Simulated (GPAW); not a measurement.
**2H-LaBr2 monolayer in an electric field**

Wanted: the out-of-plane polarisability of 2H-LaBr2 monolayer.

Method: GPAW, PAW setups; layer in a repeated cell with vacuum, relaxation of atoms and in-plane cell, in the first sound run; inputs show where later runs differ, in GPAW 26.7.0.

## Step 1: The starting structure

The cell holds 3 atoms: 2 Br and 1 La. Its edges and angles: a = 4.191 Å, b = 4.191 Å, c = 22.147 Å, α = 90.0°, β = 90.0°, γ = 120.0°. Vacuum lies along c.

## Step 2: Relaxation

Forces are removed first; all later runs use this geometry.

Input file run.py:

```python
import json
import numpy as np
from ase import Atoms
from ase.filters import FrechetCellFilter
from ase.optimize import BFGS
from gpaw import GPAW, PW

slab = Atoms(
    ['Br', 'La', 'Br'],
    positions=[
        [-0.00000, 2.41975, 9.00000],
        [0.00000, 0.00000, 11.07330],
        [-0.00000, 2.41975, 13.14661]],
    cell=[[4.19113, 0.0, 0.0], [-2.09557, 3.62963, 0.0], [0.0, 0.0, 22.1466]],
    pbc=[True, True, True])

slab.calc = GPAW(mode=PW(600), xc='PBE', kpts={'size': (9, 9, 1), 'gamma': True},
                 occupations={'name': 'fermi-dirac', 'width': 0.05}, nbands='160%',
                 convergence={'density': 1e-05}, maxiter=200,
                 symmetry={'tolerance': 1e-3}, txt='slab.txt')
result = {}
# The in-plane cell is free; stress needs a cell that repeats along all three vectors
path = []
opt = BFGS(FrechetCellFilter(slab, mask=[1, 1, 0, 0, 0, 1]), maxstep=0.2)
opt.attach(lambda: path.append((slab.get_potential_energy(), slab.positions.tolist(), slab.get_forces().tolist())))
result['relaxed'] = bool(opt.run(fmax=0.02, steps=45))
result['path'] = path
result['cell'] = slab.cell.tolist()
print('in-plane lattice', slab.cell.cellpar().round(4)[[0, 1, 5]])
energy = slab.get_potential_energy()
fermi = slab.calc.get_fermi_level()
v = slab.calc.get_electrostatic_potential().mean((0, 1)) - fermi
n = slab.calc.get_pseudo_density().mean((0, 1))
L = slab.cell[2, 2]
z = np.arange(len(v)) * L / len(v)
low, high = slab.positions[:, 2].min(), slab.positions[:, 2].max()
below, above = np.interp([low - 6.8, high + 6.8], z, v)
slopes = [np.interp(x, z, np.gradient(v, z)) for x in (low - 6.8, high + 6.8)]
eps = np.array([[slab.calc.get_eigenvalues(k, s) for k in range(len(slab.calc.get_ibz_k_points()))]
                for s in range(slab.calc.get_number_of_spins())]) - fermi
top, bottom = eps[eps < 0].max(), eps[eps > 0].min()
dipole = slab.get_dipole_moment()[2]
print(f'energy {energy:.4f} eV, Fermi level {fermi:.4f} eV, dipole {dipole:.5f} e A')
print(f'potential 6.8 A off the faces, from the Fermi level: lower {below:.4f} eV, upper {above:.4f} eV')
print(f'slope of the potential there: lower {slopes[0]:.5f}, upper {slopes[1]:.5f} eV/A')
print(f'nearest levels on the mesh: {top:.4f} and {bottom:.4f} eV')
print('magnetic moment', round(slab.get_magnetic_moment(), 3))
result.update(energy=energy, fermi=fermi, dipole=dipole, below=below, above=above, slopes=slopes, edges=[top, bottom],
              z=z.tolist(), v=v.tolist(), n=n.tolist(), positions=slab.positions.tolist(),
              forces=slab.get_forces(apply_constraint=False).tolist(), moments=slab.get_magnetic_moments().tolist())
json.dump(result, open('result.json', 'w'))
```

Launch:

```bash
OMP_NUM_THREADS=1 OPENBLAS_NUM_THREADS=1 python run.py
```

Log:

```text
Step          Energy          fmax
BFGS:    0      -13.081938        0.759487
BFGS:    1      -13.106538        0.706757
BFGS:    2      -13.215944        0.310267
BFGS:    3      -13.223196        0.124130
BFGS:    4      -13.224083        0.118762
BFGS:    5      -13.227993        0.154349
BFGS:    6      -13.231775        0.135829
BFGS:    7      -13.234809        0.059317
BFGS:    8      -13.235425        0.015437
in-plane lattice [  4.1504   4.1504 120.    ]
energy -13.2127 eV, Fermi level -0.8968 eV, dipole 0.00002 e A
potential 6.8 A off the faces, from the Fermi level: lower 3.9869 eV, upper 3.9867 eV
slope of the potential there: lower 0.00005, upper 0.00004 eV/A
nearest levels on the mesh: -0.0149 and 0.0136 eV
magnetic moment 0.0
```

It took 4.7 min on 1 thread of AMD EPYC 7B13 (Zen 3), shared host; peak memory 0.55 GiB.

This step gave:

```yaml
dipole_along_the_normal: 1.91e-5 e·Å
levels_nearest_the_fermi_level_on_the_mesh: -0.01494, 0.01364 eV from the Fermi level
```

Electrostatic potential energy of an electron (without an applied field's), less the Fermi level, planar mean against z:

```tsv
z (Å)	electrostatic potential energy of an electron (without an applied field's), less the Fermi level, planar mean (eV)
0	3.99
1	3.99
2	3.99
3	3.99
4	3.99
5	3.99
6	3.99
7	3.95
8	3.07
9	-9.32
10	-3.22
11	-23.1
12	-3.88
13	-10.8
14	2.52
15	3.93
16	3.98
17	3.99
18	3.99
19	3.99
20	3.99
21	3.99
22	3.99
```

The pseudo valence density, planar mean oscillates, so the rows of the table below give means over windows of 1.23 Å about each position, cut where the curve ends. Its maxima inside the range that stand out by 2 % of the span (Å: e/Å³): 8.8: 0.271, 9.5: 0.299, 10.7: 0.408, 11.4: 0.408, 12.7: 0.299, 13.4: 0.271. Its minima: 9.1: 0.261, 10.0: 0.242, 11.1: 0.349, 12.1: 0.242, 13.0: 0.261.

Pseudo valence density, planar mean against z; means over each step:

```tsv
z (Å)	pseudo valence density, planar mean (e/Å³)
5.54	3.6e-5
6.77	0.00180
8.00	0.0773
9.22	0.274
10.46	0.327
11.69	0.327
12.92	0.274
14.14	0.0785
15.38	0.00185
16.61	3.7e-5
```

The relaxation lowered the energy of the cell by 0.156 eV (energies extrapolated to zero smearing; the optimiser's log prints free energies). The largest force left on a free atom is 0.015 eV/Å.

## Step 3: The slab's potential

The work function is the vacuum plateau of the electrostatic potential less the Fermi level; a dipole layer lets the two faces have plateaus of their own.

This step: GPAW, PAW setups; slab in vacuum (GPAW 26.7.0).

The cell differs from the one that the last finished run ended in (c 22.147 → 21.805 Å).

run.py: that of step 2 with these lines changed.

```diff
@@ -3,4 +3,2 @@
 from ase import Atoms
-from ase.filters import FrechetCellFilter
-from ase.optimize import BFGS
 from gpaw import GPAW, PW
@@ -10,21 +8,14 @@
     positions=[
-        [-0.00000, 2.41975, 9.00000],
-        [0.00000, 0.00000, 11.07330],
-        [-0.00000, 2.41975, 13.14661]],
-    cell=[[4.19113, 0.0, 0.0], [-2.09557, 3.62963, 0.0], [0.0, 0.0, 22.1466]],
-    pbc=[True, True, True])
+        [-0.00000, 2.39625, 9.00000],
+        [0.00000, -0.00000, 10.90262],
+        [-0.00000, 2.39625, 12.80525]],
+    cell=[[4.15043, -0.0, 0.0], [-2.07522, 3.59438, 0.0], [0.0, 0.0, 21.8052]],
+    pbc=[True, True, False])
 
-slab.calc = GPAW(mode=PW(600), xc='PBE', kpts={'size': (9, 9, 1), 'gamma': True},
+slab.calc = GPAW(mode=PW(400), xc='PBE', kpts={'size': (9, 9, 1), 'gamma': True},
                  occupations={'name': 'fermi-dirac', 'width': 0.05}, nbands='160%',
                  convergence={'density': 1e-05}, maxiter=200,
+                 poissonsolver={'dipolelayer': 'xy'},
                  symmetry={'tolerance': 1e-3}, txt='slab.txt')
 result = {}
-# The in-plane cell is free; stress needs a cell that repeats along all three vectors
-path = []
-opt = BFGS(FrechetCellFilter(slab, mask=[1, 1, 0, 0, 0, 1]), maxstep=0.2)
-opt.attach(lambda: path.append((slab.get_potential_energy(), slab.positions.tolist(), slab.get_forces().tolist())))
-result['relaxed'] = bool(opt.run(fmax=0.02, steps=45))
-result['path'] = path
-result['cell'] = slab.cell.tolist()
-print('in-plane lattice', slab.cell.cellpar().round(4)[[0, 1, 5]])
 energy = slab.get_potential_energy()
```

Log:

```text
energy -13.2011 eV, Fermi level -0.8487 eV, dipole 0.00060 e A
potential 6.8 A off the faces, from the Fermi level: lower 3.9911 eV, upper 3.9831 eV
slope of the potential there: lower 0.00001, upper -0.00001 eV/A
nearest levels on the mesh: -0.0148 and 0.0137 eV
magnetic moment 0.0
```

Elapsed: 17 s, on 1 thread; peak memory 0.24 GiB.

This step gave:

* dipole along the normal: 5.95e-4 e·Å
* levels nearest the Fermi level on the mesh: -0.01485, 0.01374 eV from the Fermi level
* upper work function: 3.983 eV
* lower work function: 3.991 eV

Electrostatic potential energy of an electron (without an applied field's), less the Fermi level, planar mean against z:

```tsv
z (Å)	electrostatic potential energy of an electron (without an applied field's), less the Fermi level, planar mean (eV)
0	3.99
1	3.99
2	3.99
3	3.99
4	3.99
5	3.99
6	3.99
7	3.93
8	2.41
9	-10.8
10	-4.08
11	-22.9
12	-3.24
13	-8.96
14	3.13
15	3.95
16	3.98
17	3.98
18	3.98
19	3.98
20	3.98
21	3.98
```

The pseudo valence density, planar mean by z:

z (Å), pseudo valence density, planar mean (e/Å³) and a bar from the least value:
```
     0.00      0.000 
     0.62      0.000 
     1.25      0.000 
     1.66      0.000 
     2.28      0.000 
     2.91      0.000 
     3.53      0.000 
     4.15      0.000 
     4.57      0.000 
     5.19      0.000 
     5.81      0.000 
     6.44      0.001 
     7.06      0.004 
     7.68      0.033 ##
     8.10      0.114 ########
     8.72      0.275 ####################
     9.35      0.300 ######################
     9.97      0.248 ##################
    10.59      0.404 ##############################
    11.01      0.360 ###########################
    11.63      0.307 #######################
    12.25      0.285 #####################
    12.88      0.262 ###################
    13.50      0.187 ##############
    13.91      0.062 #####
    14.54      0.009 #
    15.16      0.001 
    15.78      0.000 
    16.41      0.000 
    17.03      0.000 
    17.44      0.000 
    18.07      0.000 
    18.69      0.000 
    19.31      0.000 
    19.94      0.000 
    20.35      0.000 
    20.97      0.000 
    21.60      0.000
```

The potential is flat to 8.6e-6 eV/Å where it is read, so the vacuum is wide enough.

## Step 4: Field on

A uniform field along the normal polarises the slab; the atoms stay fixed, so this is the electronic response alone.

run.py: that of step 3 with these lines changed.

```diff
@@ -4,2 +4,3 @@
 from gpaw import GPAW, PW
+from gpaw.external import ConstantElectricField
 
@@ -18,2 +19,3 @@
                  poissonsolver={'dipolelayer': 'xy'},
+                 external=ConstantElectricField(-0.2, [0, 0, 1]),
                  symmetry={'tolerance': 1e-3}, txt='slab.txt')
```

Log:

```text
energy -13.2095 eV, Fermi level -0.8503 eV, dipole -0.08484 e A
potential 6.8 A off the faces, from the Fermi level: lower 3.4746 eV, upper 4.5041 eV
slope of the potential there: lower -0.00011, upper -0.00012 eV/A
nearest levels on the mesh: -0.0148 and 0.0138 eV
magnetic moment 0.0
```

It took 68 s on 1 thread; peak memory 0.38 GiB.

This step gave:

| Item | Value |
| --- | --- |
| dipole along the normal | -0.08484 e·Å |
| levels nearest the Fermi level on the mesh | -0.01485, 0.01379 eV from the Fermi level |
| potential below the slab, the applied field's own ramp left out | 3.475 eV from the Fermi level |
| potential above the slab, the applied field's own ramp left out | 4.504 eV from the Fermi level |

Table of electrostatic potential energy of an electron (without an applied field's), less the Fermi level, planar mean by z:

```tsv
z (Å)	electrostatic potential energy of an electron (without an applied field's), less the Fermi level, planar mean (eV)
0	3.99
1	3.47
2	3.47
3	3.47
4	3.47
5	3.47
6	3.47
7	3.42
8	1.94
9	-11.1
10	-4.24
11	-22.8
12	-3.05
13	-8.59
14	3.62
15	4.47
16	4.50
17	4.50
18	4.50
19	4.50
20	4.50
21	4.50
```

Force by atom:

```tsv
atom	x (eV/Å)	y (eV/Å)	z (eV/Å)	size
Br1	0.0000	0.0000	0.0240	0.0240
La2	0.0000	0.0000	-0.0822	0.0822
Br3	0.0000	0.0000	0.0578	0.0578
```

The dipole is now -0.0848 e Å, against 6.0e-4 in the run without a field.

## Step 5: In a field

run.py: that of step 4 with these lines changed.

```diff
@@ -19,3 +19,3 @@
                  poissonsolver={'dipolelayer': 'xy'},
-                 external=ConstantElectricField(-0.2, [0, 0, 1]),
+                 external=ConstantElectricField(-0.1, [0, 0, 1]),
                  symmetry={'tolerance': 1e-3}, txt='slab.txt')
```

Log:

```text
energy -13.2032 eV, Fermi level -0.8491 eV, dipole -0.04241 e A
potential 6.8 A off the faces, from the Fermi level: lower 3.7303 eV, upper 4.2450 eV
slope of the potential there: lower -0.00005, upper -0.00007 eV/A
nearest levels on the mesh: -0.0148 and 0.0138 eV
magnetic moment 0.0
```

The job ended after 61 s (1 thread; peak memory 0.38 GiB).

Numbers from this step:

```yaml
dipole_along_the_normal: -0.04241 e·Å
levels_nearest_the_fermi_level_on_the_mesh: -0.01485, 0.01375 eV from the Fermi level
potential_below_the_slab_the_applied_field_s_own_ramp_left_out: 3.730 eV from the Fermi level
potential_above_the_slab_the_applied_field_s_own_ramp_left_out: 4.245 eV from the Fermi level
```

Electrostatic potential energy of an electron (without an applied field's), less the Fermi level, planar mean against z:

z (Å), electrostatic potential energy of an electron (without an applied field's), less the Fermi level, planar mean (eV) and a bar from the least value:
```
        0        4.0 ##############################
        1        3.7 #############################
        2        3.7 #############################
        3        3.7 #############################
        4        3.7 #############################
        5        3.7 #############################
        6        3.7 #############################
        7        3.7 #############################
        8        2.2 ############################
        9      -11.0 #############
       10       -4.2 #####################
       11      -22.9 
       12       -3.1 ######################
       13       -8.8 ################
       14        3.4 #############################
       15        4.2 ##############################
       16        4.2 ##############################
       17        4.2 ##############################
       18        4.2 ##############################
       19        4.2 ##############################
       20        4.2 ##############################
       21        4.2 ##############################
```

The dipole is now -0.0424 e Å, against 6.0e-4 in the run without a field.

## Step 6: Field on

run.py: that of step 5 with these lines changed.

```diff
@@ -19,3 +19,3 @@
                  poissonsolver={'dipolelayer': 'xy'},
-                 external=ConstantElectricField(-0.1, [0, 0, 1]),
+                 external=ConstantElectricField(-0.05, [0, 0, 1]),
                  symmetry={'tolerance': 1e-3}, txt='slab.txt')
```

Log:

```text
energy -13.2016 eV, Fermi level -0.8488 eV, dipole -0.02121 e A
potential 6.8 A off the faces, from the Fermi level: lower 3.8586 eV, upper 4.1160 eV
slope of the potential there: lower -0.00002, upper -0.00004 eV/A
nearest levels on the mesh: -0.0148 and 0.0137 eV
magnetic moment 0.0
```

Run time: 63 s. Hardware: 1 thread; peak memory 0.38 GiB.

## Step 7: Field on

run.py: that of step 6 with these lines changed.

```diff
@@ -19,3 +19,3 @@
                  poissonsolver={'dipolelayer': 'xy'},
-                 external=ConstantElectricField(-0.05, [0, 0, 1]),
+                 external=ConstantElectricField(0.05, [0, 0, 1]),
                  symmetry={'tolerance': 1e-3}, txt='slab.txt')
```

Log:

```text
energy -13.2016 eV, Fermi level -0.8488 eV, dipole 0.02120 e A
potential 6.8 A off the faces, from the Fermi level: lower 4.1160 eV, upper 3.8586 eV
slope of the potential there: lower 0.00004, upper 0.00002 eV/A
nearest levels on the mesh: -0.0148 and 0.0137 eV
magnetic moment 0.0
```

Elapsed: 68 s, on 1 thread; peak memory 0.38 GiB.

Table of electrostatic potential energy of an electron (without an applied field's), less the Fermi level, planar mean by z:

z (Å), electrostatic potential energy of an electron (without an applied field's), less the Fermi level, planar mean (eV) and a bar from the least value:
```
        0        4.0 ##############################
        1        4.1 ##############################
        2        4.1 ##############################
        3        4.1 ##############################
        4        4.1 ##############################
        5        4.1 ##############################
        6        4.1 ##############################
        7        4.0 ##############################
        8        2.5 ############################
        9      -10.7 ##############
       10       -4.0 #####################
       11      -22.9 
       12       -3.3 ######################
       13       -9.0 ###############
       14        3.0 #############################
       15        3.8 ##############################
       16        3.9 ##############################
       17        3.9 ##############################
       18        3.9 ##############################
       19        3.9 ##############################
       20        3.9 ##############################
       21        3.9 ##############################
```

## Step 8: In a field

run.py: that of step 7 with these lines changed.

```diff
@@ -19,3 +19,3 @@
                  poissonsolver={'dipolelayer': 'xy'},
-                 external=ConstantElectricField(0.05, [0, 0, 1]),
+                 external=ConstantElectricField(0.1, [0, 0, 1]),
                  symmetry={'tolerance': 1e-3}, txt='slab.txt')
```

Log:

```text
energy -13.2032 eV, Fermi level -0.8491 eV, dipole 0.04241 e A
potential 6.8 A off the faces, from the Fermi level: lower 4.2449 eV, upper 3.7303 eV
slope of the potential there: lower 0.00007, upper 0.00005 eV/A
nearest levels on the mesh: -0.0148 and 0.0138 eV
magnetic moment 0.0
```

It took 63 s on 1 thread; peak memory 0.38 GiB.

The dipole is now 0.0424 e Å, against 6.0e-4 in the run without a field.

## Step 9: Field on

run.py: that of step 8 with these lines changed.

```diff
@@ -19,3 +19,3 @@
                  poissonsolver={'dipolelayer': 'xy'},
-                 external=ConstantElectricField(0.1, [0, 0, 1]),
+                 external=ConstantElectricField(0.2, [0, 0, 1]),
                  symmetry={'tolerance': 1e-3}, txt='slab.txt')
```

Log:

```text
energy -13.2095 eV, Fermi level -0.8503 eV, dipole 0.08483 e A
potential 6.8 A off the faces, from the Fermi level: lower 4.5041 eV, upper 3.4746 eV
slope of the potential there: lower 0.00012, upper 0.00011 eV/A
nearest levels on the mesh: -0.0148 and 0.0138 eV
magnetic moment 0.0
```

Wall time 68 s (1 thread); peak memory 0.38 GiB.

[end of part 1 of 2]

[Logs are printed without paths, hosts, clocks, repeated set-up lines and the standing remarks that a program may print on its own settings, such as how far it seeks lower states.]

[Hosts, paths, dates, database ids (printed as entryN), source tags and the programs' standing remarks are cut or masked in the printed files.]
